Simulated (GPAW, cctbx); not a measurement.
## MnO2: deformation density and structure factors from DFT

Question: by how much does bonding change the X-ray structure factors of MnO2, how firmly does DFT give the change, and what does a routine refinement make of it?

The structure was built from the rutile structure type, with a starting volume within about 10 % of a database entry's, and then relaxed; it need not be the stable form. All numbers below are calculated.

### 1. Find the equilibrium geometry

The density hangs on the geometry, so cell and atoms are relaxed first, with the symmetry held. The cutoff is set higher than for the density because stress converges slowly with plane waves.

Settings: GPAW 26.7.0, PBE, 900 eV, 5×3×3 k-points (along the axes of the calculation cell), Fermi–Dirac width 0.05 eV, spin-polarised, BFGS to 0.03 eV/Å.

```text
cell
1.0
     0.000000000    0.000000000    3.000466948
     4.546162042    0.000000000    0.000000000
     0.000000000    4.546162042    0.000000000
Mn O
2 4
Direct
0.000000000 0.000000000 0.000000000
0.500000000 0.500000000 0.500000000
0.000000000 0.304000000 0.304000000
0.000000000 0.696000000 0.696000000
0.500000000 0.196000000 0.804000000
0.500000000 0.804000000 0.196000000
```

```console
$ OMP_NUM_THREADS=1 mpirun -n 4 gpaw python run.py > gpaw.log
```

```text
BFGS:    0      -49.617446        1.234081
BFGS:    1      -49.665042        1.126234
BFGS:    2      -49.795395        0.611434
BFGS:    3      -49.811941        0.385336
...
BFGS:    9      -49.845254        0.036099
BFGS:   10      -49.845544        0.030643
BFGS:   11      -49.845691        0.014142
cell  2.8955 4.4693 4.4693  90.00 90.00 90.00
volume 57.837 A^3, largest force 0.010 eV/A, largest stress 0.16 GPa
```

After 11 steps the volume has changed by -6.7 % and the energy by -0.228 eV; the largest stress left is 0.16 GPa. It took 3.4 min on 4 cores of Arm Neoverse V1 (shared host), peak memory 1.1 GiB.

Relaxed structure: P4_2/mnm (no. 136), a = 4.4693 Å, b = 4.4693 Å, c = 2.8955 Å, α = 90.00°, β = 90.00°, γ = 90.00°.

```
atom  mult.       x       y  z
 Mn1      2       0       0  0
  O1      4  0.3056  0.3056  0
```

### 2. The all-electron density

X-rays see the whole electron density, so the PAW density is rebuilt with its core regions. Subtracting spherical free atoms from the same code cancels the cores and leaves the deformation density Δρ, the part due to bonding.

Settings: PBE, 550 eV, 7×4×4 k-points (along the axes of the calculation cell), Fermi–Dirac width 0.05 eV, spin-polarised; primitive cell of 6 atoms.

```console
$ OMP_NUM_THREADS=1 mpirun -n 4 gpaw python run.py > gpaw.log
```

```text
|iter:   1|       0s |  -54.353114 | +0.20 |       |  +8.0041|
|iter:   2|       2s |  -51.789668 | -1.69 | -0.78 |  +7.9038|
|iter:   3|       4s |  -49.112020 | -0.94 | -0.85 |  +7.1927|
...
|iter:  11|      18s |  -49.072087c| -5.76 | -3.22 |  +6.0005|
|iter:  12|      19s |  -49.072077c| -6.67 | -3.85 |  +5.9991|
|iter:  13|      21s |  -49.072076c| -7.87c| -4.51c|  +5.9988|
```

```text
grid (32, 50, 50)  electrons 82.000  moved by bonding 1.630 e
deformation density beyond 0.5 A of the nuclei: max 0.284, min -0.662 e/A^3
atom        x       y       z   Voronoi charge  moment
Mn1    0.0000  0.0000  0.0000      0.344       2.71
Mn2    0.5000  0.5000  0.5000      0.344       2.71
O 3    0.0000  0.3056  0.3056     -0.172       0.06
O 4    0.0000  0.6944  0.6944     -0.172       0.06
O 5    0.5000  0.1944  0.8056     -0.172       0.06
O 6    0.5000  0.8056  0.1944     -0.172       0.06
mean inner potential of superposed free atoms 18.738 V
total magnetic moment 5.999 muB
```

Deformation density in a plane through the shortest contact of the Mn atom at the origin, in 0.01 e/Å³ (clipped at ±99); x from -1.6 to 3.5 Å, y from 2.4 down to -2.4 Å:

```text
 -8   1   5   4   7  18   8  -5  -7  -5  -4  -4  -5  -6  -7   1
-27   8  21   .   .   .   4  -2  -5  -5  -4  -5  -8   1  15 -27
-10   4  12   .   .   3   1  -3  -4  -5  -5  -6   2   .   .   .
 -7  -3   1   8  20  14   3  -4  -5  -4  -4  -4  -8   .   .   .
  6  -1  -4  -3  -2  -6  -7  -5  -2   0   2   9   4 -11   1  -4
 -2   7  -1  -7 -30   .  -5  -5   9  10   .   9  15   3  -5  -5
  .  21   6 -38   .   .   .  -7  17   .   .   .   3   1  -4  -5
  2  11   2  -9  -7   .  -5  -6   6   5   .  11   7  -1  -4  -4
  1   0  -4  -6  -6  -4  -2  -4  -3   2  12  15   5  -4  -4  -4
 -4  -4  -4  -2   8  20  13   3  -1  -6  -8 -19  -9  -8  -2   2
 -5  -5  -4   0   6   .   .   7   9  -7  -5   .   . -14   6  18
 -4  -5  -4   2   7   .   .  15  16  -9   .   .   . -20   7  18
 -5  -6  -6   2  15  15   1   6   5  -6  -5 -45 -19  -8  -2   4
```

Atoms in or within 0.15 Å of the plane: Mn (2.2, -1.9), Mn (0.0, 0.0), Mn (3.1, 1.5), O (1.9, 0.0), O (-0.3, 1.9), O (0.3, -1.9) Å. Dots mark points within about 0.45 Å of a nucleus; large values next to them are atomic features.

O gains most (-0.17 e) and Mn loses most (+0.34 e), as electronegativity suggests. Such charges fall far short of formal ones, since overlapping free atoms already put density on their neighbours. Along the shortest contact from the Mn atom at the map's origin, Mn–O at 1.90 Å, Δρ is +0.08 e/Å³ at the midpoint and highest, +0.21, 1.29 Å from Mn (points within 0.5 Å of a nucleus left out): the build-up leans to one atom, as in a polar bond or on the flank of an anion. At the midpoints of other shortest contacts it is -0.04 (O–O, 2.46 Å) and -0.04 (Mn–Mn, 2.90 Å) e/Å³. Point values carry grid noise of about 0.01 e/Å³. The cell's moment is 6.00 μB; the largest inside an atomic sphere is 2.71 μB. The run needed 13 iterations, 30 s.

### 3. Structure factors

The Fourier components of Δρ, added to those of the free atoms, give the static X-ray structure factors; the Mott–Bethe relation turns them into the Fourier components V of the potential that fast electrons feel.

```text
static structure factors of the conventional cell: F in electrons, V (Mott-Bethe) in volts
   h  k  l      d  |F| table  |F| free   |F| DFT   change   |V| free  |V| DFT  change %
   1  1  0  3.1603    43.894    43.814    43.757   -0.057     7.859    7.904      0.6
   1  0  1  2.4301    30.086    29.962    29.519   -0.442     4.255    4.463      4.9
   2  0  0  2.2346    20.432    20.341    19.669   -0.672     2.037    2.303     13.1
   1  1  1  2.1349    17.862    17.757    18.527    0.771     3.792    3.514     -7.3
   2  1  0  1.9987    11.612    11.550    12.028    0.478     2.463    2.312     -6.1
   2  1  1  1.6449    35.595    35.453    35.514    0.061     4.917    4.904     -0.3
   2  2  0  1.5801    39.724    39.593    39.548   -0.046     5.775    5.784      0.2
   0  0  2  1.4478    43.114    43.033    43.135    0.102     6.473    6.456     -0.3
   3  1  0  1.4133    24.402    24.335    24.194   -0.142     2.562    2.585      0.9
   2  2  1  1.3870     5.584     5.587     5.638    0.051     1.164    1.157     -0.7
   3  0  1  1.3247    38.337    38.312    38.290   -0.022     5.480    5.483      0.1
   1  1  2  1.3162    28.580    28.543    28.470   -0.073     3.460    3.470      0.3
   3  1  1  1.2701     5.752     5.766     5.736   -0.030     1.185    1.189      0.3
   3  2  0  1.2396     3.828     3.839     3.835   -0.003     0.785    0.785      0.0
```

The largest X-ray change is +0.77 e on 111, 4.3 % of |F|. For electrons V goes as (Z − F)/g², so a change of F counts against Z − F, which is small at low angle and wherever the atoms' terms cancel: |V| of 200 moves by +13.1 % (2.04 to 2.30 V) against -3.3 % in |F|. The tabulated Hartree–Fock atoms differ from the free DFT atoms by up to 0.14 e, so the choice of reference atom matters too.

### 4. Which functional?

The same geometry is run with other functionals, to see whether the bonding signal is larger than the spread between approximations. Free atoms are LDA for LDA and PBE otherwise. Any other changed setting is in the row's label.

| run | ΔF 111 (e) | ΔF 200 (e) | ΔF 210 (e) | q(O) (e) | moved (e) | time |
| --- | --- | --- | --- | --- | --- | --- |
| PBE | +0.771 | -0.672 | +0.478 | -0.172 | 1.630 | 30 s |
| LDA | +0.695 | -0.621 | +0.438 | -0.159 | 1.512 | 29 s |
| revPBE | +0.793 | -0.685 | +0.491 | -0.175 | 1.667 | 30 s |

At the base's settings ΔF(111) spans +0.695 to +0.793 e, a spread of 13 % of the PBE value; over the three listed reflections the spread is at most 13 %, so sign and size hold across the functionals. Times are from shared hosts.

### 5. What a spherical-atom refinement makes of it

Routine crystallography fits spherical atoms. To see the bias, intensities are simulated from tabulated atoms plus the DFT change ΔF, so that bonding alone can misfit (1796 reflections of the full sphere, merged to the counts below, to 0.5 Å, 0.5 % proportional noise plus counting noise, assumed isotropic U as listed, Δρ smeared by the mean U) and refined with cctbx over different ranges.

| range | data | R1 | GooF | U Mn1 (true 0.0107) | U O1 (true 0.0148) | largest shift (Å) | Δρ max, min (e/Å³) |
| --- | --- | --- | --- | --- | --- | --- | --- |
| all data | 153 | 0.0079 | 3.14 | 0.0107 | 0.0147 | 0.0002 | 0.36, -0.36 |
| low resolution, d > 0.84 | 37 | 0.0072 | 5.42 | 0.0107 | 0.0145 | 0.0001 | 0.16, -0.12 |
| high order, d < 0.75 | 104 | 0.0084 | 1.86 | 0.0106 | 0.0147 | 0.0002 | 0.19, -0.27 |
| occupancies free, d > 0.7 | 60 | 0.0067 | 3.09 | 0.0106 | 0.0165 | 0.0005 | 0.13, -0.18 |

With all data GooF is 3.14, so the misfit of spherical atoms stands above the noise; the top residual peak lies 0.35 Å from O and 1.93 Å from Mn. No U is off by more than 3 s.u. at low resolution. With Mn1 held at 1 and the scale free, the other occupancies refine to O1 1.043(0.005), on sites that are all full: they absorb part of the misfit, and only ratios to the fixed site mean anything.

### 6. Answer

Bonding moves 1.63 e in the primitive cell of MnO2 and changes the structure factors of the conventional cell in the table above by at most 0.77 e (111, 4.3 %). The shortest bond, Mn–O, has Δρ = +0.08 e/Å³ at its midpoint, on a slope that rises towards one atom. At the base's settings ΔF(111) spans +0.695 to +0.793 e, a spread of 13 % of the PBE value; over the three listed reflections the spread is at most 13 %, so sign and size hold across the functionals. With all data GooF is 3.14, so the misfit of spherical atoms stands above the noise. Limits: static density, frozen cores, no spin–orbit coupling; a ferromagnetic start is the only order tried, and the real ground state may be antiferromagnetic or insulating; no Hubbard U on Mn.

[Outputs are excerpts: Python notices, other lines and further rows are left out; steps that failed or that the build refused (PBEsol, TPSS) are not shown.]

[Logs are printed without paths, hosts, clocks, repeated set-up lines and the standing remarks that a program may print on its own settings, such as how far it seeks lower states.]
